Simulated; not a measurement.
Planning a run of the program on SnS (puckered layers in the stacking of the orthorhombic crystal). The input:

```yaml
crystal:
  lattice:
    - [4.2639620041, 0.0, 0.0]
    - [0.0, 4.0191213987, 0.0]
    - [0.0, 0.0, 51.3]
  atoms:
    - { symbol: Sn, position: [0.1039745906, 0.25, 0.3632162494] }
    - { symbol: Sn, position: [0.6094063758, 0.75, 0.4199363656] }
    - { symbol: S, position: [0.5243604677, 0.75, 0.3693505101] }
    - { symbol: S, position: [0.0250223334, 0.25, 0.4136603584] }
    - { symbol: Sn, position: [0.8941586969, 0.75, 0.5285210091] }
    - { symbol: Sn, position: [0.3941586969, 0.25, 0.4714789909] }
    - { symbol: S, position: [0.4830775357, 0.25, 0.5223380763] }
    - { symbol: S, position: [0.9830775357, 0.75, 0.4776619237] }
    - { symbol: Sn, position: [0.1094063758, 0.25, 0.5800636344] }
    - { symbol: Sn, position: [0.6039745906, 0.75, 0.6367837506] }
    - { symbol: S, position: [0.5250223334, 0.75, 0.5863396416] }
    - { symbol: S, position: [0.0243604677, 0.25, 0.6306494899] }
  periodic: [true, true, false]
kpoints:
  mp_grid: { grid: [6, 6, 1] }
hamiltonian:
  xc: pbe
scf:
  occupations: { method: fixed }
gw:
  n_empty_bands: 705
  ecut_chi: 50
  qp_bands: [v4, c4]
  qp_kpoints: band_edges
  screening: { model: contour_deformation }
```

```sh
dft run input.yaml --threads 3 --pin off --max-ram 92160MiB --backend cuda --events-out ev --progress --plain --runs-dir out --devices 1 --max-vram 13GiB  # rebuilt from the run's record
```

How long will it take on 1 × NVIDIA H100 80GB HBM3 (shared by 6 runs) with 3 threads of AMD EPYC 7R13 (Zen 3), shared host, and how much memory?

It took 3.6 min; on shared hardware allow 1.8 min to 7.3 min. Peak host memory was 6.4 GiB. The sizes that set the cost: 17165 plane waves a state, 16 irreducible k points, 765 bands summed, 751 plane waves in the screening and 8 SCF cycles.

The screening grows as filled bands × empty bands × pairs of k points, times the square of the screening basis for the matrix.

[Paths, hosts, dates, memory and timing lines, banners, echoed tables and standing remarks are left out of the program output.]

[Logs are printed without paths, hosts, clocks, repeated set-up lines and the standing remarks that a program may print on its own settings, such as how far it seeks lower states.]

[Runs of the session that timed out or met a known fault of the program may be left out.]

[Cells called generated may have been cut or substituted from an entry of the Crystallography Open Database or the Materials Project.]

[Hosts, paths, dates, database ids (printed as entryN), source tags and the programs' standing remarks are cut or masked in the printed files.]
